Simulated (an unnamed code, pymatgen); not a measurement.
# An unknown phase: cell and symmetry from its lines

A single-phase powder gives the lines below with Mo Kα (mean) X-rays, λ = 0.71073 Å. It contains Mo and Zn.

The pattern is calculated, not measured: kinematic powder X-ray diffraction, neutral independent atoms without anomalous dispersion, Lorentz-polarisation factor of an unpolarised beam without monochromator (pymatgen; isotropic B of 1.23 Å² (Mo) and 1.28 Å² (Zn)). Listed are all lines between 0° and 35°.

```
2θ (°)   d (Å)      I
13.923  2.9321    4.9
16.090  2.5393  100.0
22.830  1.7955   67.9
26.839  1.5312    2.0
28.056  1.4660   21.9
32.508  1.2696    9.3
```

**Task.** Index the lines, give the cell and say what the absences tell of the space group.

Take 1/d² = (2 sin θ/λ)² for each line. The values are whole multiples N of one number, 0.038773 Å⁻², so the metric is cubic with N = h² + k² + l².

```
2θ (°)  1/d² (Å⁻²)   N  hkl  a = d√N (Å)
13.923     0.11632   3  111       5.0784
16.090     0.15510   4  200       5.0784
22.830     0.31017   8  220       5.0786
26.839     0.42650  11  311       5.0785
28.056     0.46527  12  222       5.0786
32.508     0.62036  16  400       5.0785
```

Cell: a = 5.0785 Å; volume 131.0 Å³.

All indices obey h, k, l all odd or all even, so the lattice is face-centred (F). The space group sets no further condition on zones or rows. Absences alone leave F23, Fm-3, F432, F-43m and Fm-3m; intensities must choose among them.

The lines alone don't give the cell's content. In the model, 4 formula units of ZnMo fill the cell, 16.4 Å³ a site, density 8.18 g/cm³.

Structure used (ZnMo, Fm-3m (no. 225)):

```
site  atom    x  y  z
  4b    Mo  1/2  0  0
  4a    Zn    0  0  0
```

A made-up structure: cell and coordinates come from a PBE relaxation of a made-up starting structure.

Measured cost of the runs behind these results (ZnMo), all on 4 threads of AMD EPYC 7B13 (Zen 3), shared host:

| program | run | level | atoms | k-mesh | cutoff | wall time |
| --- | --- | --- | --- | --- | --- | --- |
| pymatgen | X-ray powder pattern | – | – | – | – | 1.5 s |
| unnamed code | cell relaxation | PBE | 2 | 10×10×10 | 420 eV | 3.1 s |

[Logs are printed without paths, hosts, clocks, repeated set-up lines and the standing remarks that a program may print on its own settings, such as how far it seeks lower states.]

[A formula made up here can match a known compound.]
